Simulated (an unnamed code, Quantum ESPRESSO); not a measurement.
# Band offsets of the AlP/BeTe(110) superlattice, 5 + 5 layers, a = 5.473 Å, part 2 of 7

Aim: valence and conduction offsets of the AlP/BeTe(110) superlattice, 5 + 5 layers, a = 5.473 Å from the line-up of mean potentials.

Quantum ESPRESSO 7.5; plane-wave DFT, LDA, GBRV ultrasoft pseudopotentials; cross-check by the unnamed code with PAW datasets.

So far. Step 3 (Self-consistent run of bulk AlP): The run needed 7 iterations to bring the estimated error under 1e-07 Ry.

## (4) Band structure of bulk AlP

A bands run reads the converged density and follows the path given under K_POINTS.

a.bands.in

```
&control
  prefix = 'a.bands'
  outdir = './out'
  pseudo_dir = './pseudo'
  calculation = 'bands'
/
&system
  ibrav = 0
  nat = 4
  ntyp = 2
  ecutwfc = 40
  ecutrho = 200
  occupations = 'smearing'
  smearing = 'fd'
  degauss = 0.002
  nbnd = 16
/
&electrons
  conv_thr = 1e-07
  mixing_beta = 0.5
  electron_maxstep = 120
/
ATOMIC_SPECIES
  Al  26.9815  al_lda_v1.uspp.F.UPF
  P   30.9738  p_lda_v1.5.uspp.F.UPF
CELL_PARAMETERS angstrom
  5.47300000000000 0.00000000000000 0.00000000000000
  0.00000000000000 3.86999541343397 0.00000000000000
  0.00000000000000 0.00000000000000 3.86999541343397
ATOMIC_POSITIONS crystal
  Al  0.000000000000 0.000000000000 0.000000000000
  P   0.250000000000 0.500000000000 0.000000000000
  Al  0.500000000000 0.500000000000 0.500000000000
  P   0.750000000000 0.000000000000 0.500000000000
K_POINTS crystal_b
6
  0.0000000000 0.0000000000 0.0000000000 20
  1.0000000000 0.0000000000 0.0000000000 1
  0.0000000000 0.0000000000 0.0000000000 20
  0.5000000000 0.0000000000 0.5000000000 1
  0.0000000000 0.0000000000 0.0000000000 20
  0.0000000000 0.5000000000 0.5000000000 1
```

Run with:

```console
> cp -r out/a.save out/a.bands.save
> cp out/a.xml out/a.bands.xml
> OMP_NUM_THREADS=1 mpirun -n 4 pw.x -nk 4 -in a.bands.in > a.bands.out
```

What it wrote:

```text
[banner, memory and clock lines left out]
Program PWSCF v.7.5 starts

          URL

     Atomic positions and unit cell read from directory:
     ./out/a.bands.save/

     Found identity + ( -0.5000 -0.5000 -0.5000) symmetry
     This is a supercell, fractional translations are disabled
     Message from routine setup:
     using ibrav=0 with symmetry is DISCOURAGED, use correct ibrav instead

     G-vector sticks info

     bravais-lattice index     =            0
     lattice parameter (alat)  =      10.3425  a.u.
     unit-cell volume          =     553.1500 (a.u.)^3
     number of atoms/cell      =            4
     number of atomic types    =            2
     number of electrons       =        16.00
     number of Kohn-Sham states=           16
     kinetic-energy cutoff     =      40.0000  Ry
     charge density cutoff     =     200.0000  Ry
     Exchange-correlation=  SLA  PZ   NOGX NOGC
                           (   1   1   0   0   0   0   0)

     celldm(1)=  10.342471  celldm(2)=   0.000000  celldm(3)=   0.000000
     celldm(4)=   0.000000  celldm(5)=   0.000000  celldm(6)=   0.000000

     crystal axes: (cart. coord. in units of alat)
               a(1) = (   1.000000   0.000000   0.000000 )
               a(2) = (   0.000000   0.707107   0.000000 )
               a(3) = (   0.000000   0.000000   0.707107 )

     reciprocal axes: (cart. coord. in units 2 pi/alat)
               b(1) = (  1.000000  0.000000  0.000000 )
               b(2) = (  0.000000  1.414214  0.000000 )
               b(3) = (  0.000000  0.000000  1.414214 )

     PseudoPot. # 1 for Al read from file:
     ./pseudo/al_lda_v1.uspp.F.UPF
     Pseudo is Ultrasoft + core correction, Zval =  3.0
     Generated by new atomic code, or converted to UPF format
     Using radial grid of  893 points,  3 beta functions with:
                l(1) =   0
                l(2) =   1
                l(3) =   2
     Q(r) pseudized with  8 coefficients,  rinner =    0.900   0.900   0.900
                                                       0.900   0.900

     PseudoPot. # 2 for P  read from file:
     ./pseudo/p_lda_v1.5.uspp.F.UPF
     Pseudo is Ultrasoft + core correction, Zval =  5.0
     Generated by new atomic code, or converted to UPF format
     Using radial grid of  903 points,  6 beta functions with:
                l(1) =   0
                l(2) =   0
                l(3) =   1
                l(4) =   1
                l(5) =   2
                l(6) =   2
     Q(r) pseudized with  8 coefficients,  rinner =    1.300   1.300   1.300
                                                       1.300   1.300

     atomic species   valence    mass     pseudopotential
     Al                3.00    26.98150     Al( 1.00)
     P                 5.00    30.97380     P ( 1.00)

      8 Sym. Ops. (no inversion) found

   Cartesian axes

     site n.     atom                  positions (alat units)
         1        Al     tau(   1) = (   0.0000000   0.0000000   0.0000000  )
         2        P      tau(   2) = (   0.2500000   0.3535534   0.0000000  )
         3        Al     tau(   3) = (   0.5000000   0.3535534   0.3535534  )
         4        P      tau(   4) = (   0.7500000   0.0000000   0.3535534  )

     number of k points=    63  Fermi-Dirac smearing, width (Ry)=  0.0020
                       cart. coord. in units 2pi/alat
        k(    1) = (   0.0000000   0.0000000   0.0000000), wk =   0.0317460
        k(    2) = (   0.0500000   0.0000000   0.0000000), wk =   0.0317460
        k(    3) = (   0.1000000   0.0000000   0.0000000), wk =   0.0317460
        k(    4) = (   0.1500000   0.0000000   0.0000000), wk =   0.0317460
        k(    5) = (   0.2000000   0.0000000   0.0000000), wk =   0.0317460
        k(    6) = (   0.2500000   0.0000000   0.0000000), wk =   0.0317460
        k(    7) = (   0.3000000   0.0000000   0.0000000), wk =   0.0317460
        k(    8) = (   0.3500000   0.0000000   0.0000000), wk =   0.0317460
        k(    9) = (   0.4000000   0.0000000   0.0000000), wk =   0.0317460
        k(   10) = (   0.4500000   0.0000000   0.0000000), wk =   0.0317460
        k(   11) = (   0.5000000   0.0000000   0.0000000), wk =   0.0317460
        k(   12) = (   0.5500000   0.0000000   0.0000000), wk =   0.0317460
        k(   13) = (   0.6000000   0.0000000   0.0000000), wk =   0.0317460
        k(   14) = (   0.6500000   0.0000000   0.0000000), wk =   0.0317460
        k(   15) = (   0.7000000   0.0000000   0.0000000), wk =   0.0317460
        k(   16) = (   0.7500000   0.0000000   0.0000000), wk =   0.0317460
        k(   17) = (   0.8000000   0.0000000   0.0000000), wk =   0.0317460
        k(   18) = (   0.8500000   0.0000000   0.0000000), wk =   0.0317460
        k(   19) = (   0.9000000   0.0000000   0.0000000), wk =   0.0317460
        k(   20) = (   0.9500000   0.0000000   0.0000000), wk =   0.0317460
        k(   21) = (   1.0000000   0.0000000   0.0000000), wk =   0.0317460
        k(   22) = (   0.0000000   0.0000000   0.0000000), wk =   0.0317460
        k(   23) = (   0.0250000   0.0000000   0.0353553), wk =   0.0317460
        k(   24) = (   0.0500000   0.0000000   0.0707107), wk =   0.0317460
        k(   25) = (   0.0750000   0.0000000   0.1060660), wk =   0.0317460
        k(   26) = (   0.1000000   0.0000000   0.1414214), wk =   0.0317460
        k(   27) = (   0.1250000   0.0000000   0.1767767), wk =   0.0317460
        k(   28) = (   0.1500000   0.0000000   0.2121320), wk =   0.0317460
        k(   29) = (   0.1750000   0.0000000   0.2474874), wk =   0.0317460
        k(   30) = (   0.2000000   0.0000000   0.2828427), wk =   0.0317460
        k(   31) = (   0.2250000   0.0000000   0.3181981), wk =   0.0317460
        k(   32) = (   0.2500000   0.0000000   0.3535534), wk =   0.0317460
        k(   33) = (   0.2750000   0.0000000   0.3889087), wk =   0.0317460
        k(   34) = (   0.3000000   0.0000000   0.4242641), wk =   0.0317460
        k(   35) = (   0.3250000   0.0000000   0.4596194), wk =   0.0317460
        k(   36) = (   0.3500000   0.0000000   0.4949747), wk =   0.0317460
        k(   37) = (   0.3750000   0.0000000   0.5303301), wk =   0.0317460
        k(   38) = (   0.4000000   0.0000000   0.5656854), wk =   0.0317460
        k(   39) = (   0.4250000   0.0000000   0.6010408), wk =   0.0317460
        k(   40) = (   0.4500000   0.0000000   0.6363961), wk =   0.0317460
        k(   41) = (   0.4750000   0.0000000   0.6717514), wk =   0.0317460
        k(   42) = (   0.5000000   0.0000000   0.7071068), wk =   0.0317460
        k(   43) = (   0.0000000   0.0000000   0.0000000), wk =   0.0317460
        k(   44) = (   0.0000000   0.0353553   0.0353553), wk =   0.0317460
[...]
-6.6266  -4.4827  -0.4070   2.2787   2.7324   3.8783   4.6604   4.6605
     6.5598   7.6058   8.2050   9.3908   9.3908   9.4359  13.1745  13.1745

          k = 0.1250 0.0000 0.1768 (  2387 PWs)   bands (ev):

    -6.5651  -4.5284  -0.3238   2.1440   2.7853   3.5071   4.6101   4.6101
     6.6879   7.9081   8.2381   9.4809   9.4809   9.6753  13.0448  13.0449

          k = 0.1500 0.0000 0.2121 (  2378 PWs)   bands (ev):

    -6.4909  -4.5790  -0.2434   2.0282   2.8489   3.1181   4.5538   4.5539
     6.8200   8.2103   8.2649   9.5737   9.5737   9.9864  12.9383  12.9384

          k = 0.1750 0.0000 0.2475 (  2382 PWs)   bands (ev):

    -6.4044  -4.6323  -0.1791   1.9496   2.7213   2.9227   4.4939   4.4940
     6.9584   8.1460   8.6630   9.6596   9.6597  10.3394  12.8019  12.8701

          k = 0.2000 0.0000 0.2828 (  2373 PWs)   bands (ev):

    -6.3064  -4.6863  -0.1439   1.9245   2.3238   3.0057   4.4323   4.4324
     7.1049   8.0630   9.0887   9.7292   9.7292  10.7125  12.3154  12.5839

          k = 0.2250 0.0000 0.3182 (  2371 PWs)   bands (ev):

    -6.1978  -4.7396  -0.1460   1.9309   1.9627   3.0969   4.3708   4.3709
     7.2597   7.9722   9.5242   9.7750   9.7750  11.0910  11.8561  12.1636

          k = 0.2500 0.0000 0.3536 (  2363 PWs)   bands (ev):

    -6.0800  -4.7907  -0.1848   1.5470   2.0642   3.1949   4.3110   4.3110
     7.4217   7.8801   9.7935   9.7935   9.9304  11.4615  11.4623  11.7611

          k = 0.2750 0.0000 0.3889 (  2356 PWs)   bands (ev):

    -5.9544  -4.8387  -0.2521   1.1759   2.2205   3.2981   4.2540   4.2540
     7.5873   7.7909   9.7863   9.7863  10.1758  11.2620  11.3796  11.8133

          k = 0.3000 0.0000 0.4243 (  2359 PWs)   bands (ev):

    -5.8233  -4.8827  -0.3368   0.8216   2.4191   3.4045   4.2009   4.2010
     7.7072   7.7494   9.7584   9.7585  10.0722  11.0221  11.4465  12.1280

          k = 0.3250 0.0000 0.4596 (  2354 PWs)   bands (ev):

    -5.6891  -4.9223  -0.4284   0.4880   2.6475   3.5116   4.1526   4.1526
     7.6308   7.8937   9.7169   9.7169   9.7880  10.6921  11.8494  12.3879

          k = 0.3500 0.0000 0.4950 (  2355 PWs)   bands (ev):

    -5.5552  -4.9569  -0.5190   0.1795   2.8941   3.6163   4.1097   4.1097
     7.5631   7.9931   9.5098   9.6684   9.6684  10.3931  12.2888  12.5788

          k = 0.3750 0.0000 0.5303 (  2350 PWs)   bands (ev):

    -5.4260  -4.9864  -0.6028  -0.0988   3.1477   3.7153   4.0727   4.0727
     7.5047   8.0043   9.3246   9.6190   9.6190  10.1291  12.6725  12.6996

          k = 0.4000 0.0000 0.5657 (  2360 PWs)   bands (ev):

    -5.3066  -5.0106  -0.6757  -0.3409   3.3962   3.8047   4.0419   4.0420
     7.4564   7.9020   9.2708   9.5732   9.5732   9.9043  12.7644  12.9075

          k = 0.4250 0.0000 0.6010 (  2362 PWs)   bands (ev):

    -5.2034  -5.0294  -0.7349  -0.5402   3.6245   3.8802   4.0178   4.0178
     7.4184   7.7267   9.3143   9.5344   9.5344   9.7231  12.7933  12.9566

          k = 0.4500 0.0000 0.6364 (  2358 PWs)   bands (ev):

    -5.1228  -5.0429  -0.7784  -0.6895   3.8136   3.9379   4.0004   4.0004
     7.3912   7.5472   9.3917   9.5051   9.5052   9.5899  12.8031  12.9005

          k = 0.4750 0.0000 0.6718 (  2354 PWs)   bands (ev):

    -5.0714  -5.0509  -0.8050  -0.7823   3.9410   3.9741   3.9899   3.9899
     7.3747   7.4168   9.4562   9.4870   9.4870   9.5083  12.8049  12.8328

          k = 0.5000 0.0000 0.7071 (  2340 PWs)   bands (ev):

    -5.0536  -5.0536  -0.8139  -0.8139   3.9864   3.9864   3.9864   3.9865
     7.3692   7.3693   9.4808   9.4808   9.4808   9.4809  12.8049  12.8050

          k = 0.0000 0.0000 0.0000 (  2405 PWs)   bands (ev):

    -6.7373  -4.3895  -0.5925   2.6366   2.6366   4.7613   4.7614   4.7614
     6.2184   7.0826   7.7705   9.1981   9.1981   9.1981  13.5480  13.5480

          k = 0.0000 0.0354 0.0354 (  2403 PWs)   bands (ev):

    -6.7280  -4.3882  -0.5853   2.6072   2.6130   4.6963   4.7382   4.7383
     6.2695   7.1343   7.8393   9.1674   9.2335   9.2335  13.4543  13.5597

          k = 0.0000 0.0707 0.0707 (  2387 PWs)   bands (ev):

    -6.7002  -4.3847  -0.5641   2.5238   2.5470   4.5172   4.6712   4.6713
     6.4176   7.2849   8.0281   9.0790   9.3373   9.3374  13.2015  13.5948

          k = 0.0000 0.1061 0.1061 (  2377 PWs)   bands (ev):

    -6.6539  -4.3791  -0.5297   2.3985   2.4509   4.2581   4.5670   4.5670
     6.6500   7.5230   8.2971   8.9419   9.5028   9.5028  12.8516  13.6532

          k = 0.0000 0.1414 0.1414 (  2381 PWs)   bands (ev):

    -6.5896  -4.3721  -0.4838   2.2466   2.3394   3.9499   4.4341   4.4342
     6.9509   7.8343   8.6030   8.7685   9.7209   9.7209  12.4680  13.7349

          k = 0.0000 0.1768 0.1768 (  2371 PWs)   bands (ev):

    -6.5074  -4.3642  -0.4289   2.0834   2.2257   3.6138   4.2816   4.2817
     7.3046   8.2053   8.5683   8.9036   9.9824   9.9824  12.1092  13.2317

          k = 0.0000 0.2121 0.2121 (  2369 PWs)   bands (ev):

    -6.4080  -4.3563  -0.3688   1.9230   2.1204   3.2626   4.1174   4.1175
     7.6959   8.3544   8.6248   9.1393  10.2789  10.2789  11.8408  12.6314

          k = 0.0000 0.2475 0.2475 (  2369 PWs)   bands (ev):

    -6.2919  -4.3491  -0.3092   1.7786   2.0314   2.9042   3.9481   3.9482
     8.1071   8.1333   9.0836   9.2421  10.6035  10.6035  11.7387  12.0578

          k = 0.0000 0.2828 0.2828 (  2367 PWs)   bands (ev):

    -6.1601  -4.3433  -0.2570   1.6626   1.9642   2.5435   3.7791   3.7791
     7.9109   8.5100   9.1733   9.5743  10.9505  10.9505  11.5393  11.7923

          k = 0.0000 0.3182 0.3182 (  2366 PWs)   bands (ev):

    -6.0136  -4.3396  -0.2208   1.5868   1.9225   2.1839   3.6143   3.6143
     7.6918   8.8443   8.9707  10.0885  11.1358  11.2197  11.3156  11.3156

          k = 0.0000 0.3536 0.3536 (  2374 PWs)   bands (ev):

    -5.8539  -4.3383  -0.2078   1.5603   1.8281   1.9084   3.4570   3.4570
     7.4790   8.7021   8.9871  10.5267  10.7622  10.9699  11.6954  11.6954

          k = 0.0000 0.3889 0.3889 (  2358 PWs)   bands (ev):

    -5.6828  -4.3396  -0.2208   1.4784   1.5868   1.9225   3.3095   3.3096
     7.2749   8.4162   8.8443  10.0885  11.1357  11.2197  12.0874  12.0874

          k = 0.0000 0.4243 0.4243 (  2366 PWs)   bands (ev):

    -5.5026  -4.3433  -0.2570   1.1375   1.6626   1.9642   3.1739   3.1740
     7.0814   8.1406   8.5100   9.5743  11.5393  11.7923  12.4898  12.4898

          k = 0.0000 0.4596 0.4596 (  2360 PWs)   bands (ev):

    -5.3165  -4.3491  -0.3091   0.8088   1.7786   2.0314   3.0516   3.0516
     6.9004   7.8895   8.1072   9.0836  12.0578  12.3813  12.9009  12.9009

          k = 0.0000 0.4950 0.4950 (  2368 PWs)   bands (ev):

    -5.1287  -4.3563  -0.3688   0.4965   1.9230   2.1204   2.9437   2.9437
     6.7343   7.6705   7.6960   8.6248  12.6314  12.9800  13.3195  13.3195

          k = 0.0000 0.5303 0.5303 (  2366 PWs)   bands (ev):

    -4.9445  -4.3642  -0.4288   0.2064   2.0833   2.2257   2.8511   2.8511
     6.5860   7.3046   7.4866   8.2053  13.2317  13.5829  13.7441  13.7441

          k = 0.0000 0.5657 0.5657 (  2368 PWs)   bands (ev):

    -4.7713  -4.3721  -0.4837  -0.0540   2.2465   2.3394   2.7745   2.7745
     6.4588   6.9509   7.3384   7.8343  13.8393  14.1721  14.1721  14.1826

          k = 0.0000 0.6010 0.6010 (  2364 PWs)   bands (ev):

    -4.6183  -4.3791  -0.5297  -0.2753   2.3985   2.4509   2.7144   2.7144
     6.3559   6.6500   7.2252   7.5230  14.4322  14.5988  14.5988  14.7641

          k = 0.0000 0.6364 0.6364 (  2346 PWs)   bands (ev):

    -4.4964  -4.3847  -0.5641  -0.4462   2.5238   2.5470   2.6712   2.6713
     6.2803   6.4176   7.1455   7.2849  14.9721  15.0116  15.0116  15.2698

          k = 0.0000 0.6718 0.6718 (  2330 PWs)   bands (ev):

    -4.4171  -4.3882  -0.5853  -0.5550   2.6072   2.6130   2.6452   2.6453
     6.2340   6.2695   7.0982   7.1343  15.3705  15.3705  15.3818  15.5053

          k = 0.0000 0.7071 0.7071 (  2324 PWs)   bands (ev):

    -4.3895  -4.3895  -0.5925  -0.5924   2.6365   2.6365   2.6366   2.6366
     6.2184   6.2184   7.0825   7.0826  15.5407  15.5407  15.5407  15.5407

     XML data file, pseudopotentials, collected wavefunctions

```

Read from the output:

```
valence top, on the run's zero       : 4.761 eV
conduction bottom, on the run's zero : 6.218 eV
gap by band count                    : 1.457 eV
```

Band numbers count within the set of bands kept for display; the cell holds two formula units, so the X point along 001 folds onto the zone centre. Electronic bands along the path, in eV, zero at the Fermi level, which the smearing puts inside the gap; v1 is the highest filled band, c1 the lowest empty one:

```
  point     v4     v3     v2     v1    c1    c2    c3    c4
      L  -1.46  -1.46  -1.46  -1.46  1.92  1.92  4.03  4.03
halfway  -3.38  -2.25  -1.14  -1.14  1.97  2.43  4.35  4.35
      Γ  -2.81  -0.69  -0.69  -0.69  0.77  1.63  2.32  3.75
halfway  -3.62  -3.54  -1.99  -1.99  2.03  3.25  3.54  5.08
      X  -2.81  -2.81  -2.81  -2.81  0.77  0.77  1.63  1.63
```

## (5) Potential by pp.x of bulk AlP

plot_num = 11 writes the bare and Hartree potential, whose mean serves as the common reference.

a.pot.in

```
&inputpp
  prefix = 'a'
  outdir = './out'
  filplot = 'a.pot.dat'
  plot_num = 11
/
```

Run with:

```console
> OMP_NUM_THREADS=1 mpirun -n 4 pp.x -in a.pot.in > a.pot.out
```

What it wrote:

```text
[banner, memory and clock lines left out]
Program POST-PROC v.7.5 starts

          URL

     ./out/a.save/

     IMPORTANT: XC functional enforced from input :
     Exchange-correlation= PZ
                           (   1   1   0   0   0   0   0)
     Any further DFT definition will be discarded
     Please, verify this is what you really want

     Calling punch_plot, plot_num =  11
     Writing data to file  a.pot.dat
     Message from routine chdens:
     namelist plot not found or invalid, exiting
```

Electrostatic potential energy of an electron; zero at the Fermi level, which the smearing puts inside the gap. Potential energy, planar mean against z:

```
z (Å)  potential energy, planar mean (eV)
 0.00                               -9.38
 0.21                               -8.13
 0.32                               -6.73
 0.54                               -3.39
 0.75                              -0.891
 0.86                              -0.285
 1.07                              -0.285
 1.29                               -1.94
 1.40                               -3.39
 1.61                               -6.73
 1.83                               -9.06
 1.94                               -9.38
 2.15                               -8.13
 2.37                               -5.07
 2.47                               -3.39
 2.69                              -0.891
 2.90                             -0.0901
 3.01                              -0.285
 3.23                               -1.94
 3.44                               -5.07
 3.55                               -6.73
 3.76                               -9.06
```

## (6) Planar and running averages of bulk AlP

A running mean over one period damps the atomic wiggles and leaves the mean of this pseudopotential's potential.

a.avg.in

```
1
a.pot.dat
1.0
40
3
7.3132314349
```

Run with:

```console
> OMP_NUM_THREADS=1 average.x < a.avg.in > a.avg.out
```

What it wrote:

```text
[banner, memory and clock lines left out]
Program AVERAGE v.7.5 starts

          URL

     Reading header from file  a.pot.dat
     Reading data from file  a.pot.dat
     Output written to file avg.dat

[...]
```

Read from the output:

```
average.x's running mean over the crystal, on the run's own zero                  : 0.9772 eV
mean potential by an exact Fourier window over the crystal, on the run's own zero : 0.9772 eV
```

Electrostatic potential energy of an electron; zero at the Fermi level, which the smearing puts inside the gap; window 3.8700 Å. The potential energy, running mean stays at -4.47 eV for z from 0 to 3.77 Å.

(Continued in part 3 of 7.)

[Logs are printed without paths, hosts, clocks, repeated set-up lines and the standing remarks that a program may print on its own settings, such as how far it seeks lower states.]

[Hosts, paths, dates, database ids (printed as entryN), source tags and the programs' standing remarks are cut or masked in the printed files.]

[Maps of the electrostatic potential energy from the unnamed code leave out the sawtooth potential of an applied field or a dipole correction, so their vacuum need not be flat; planar profiles and work functions include it.]
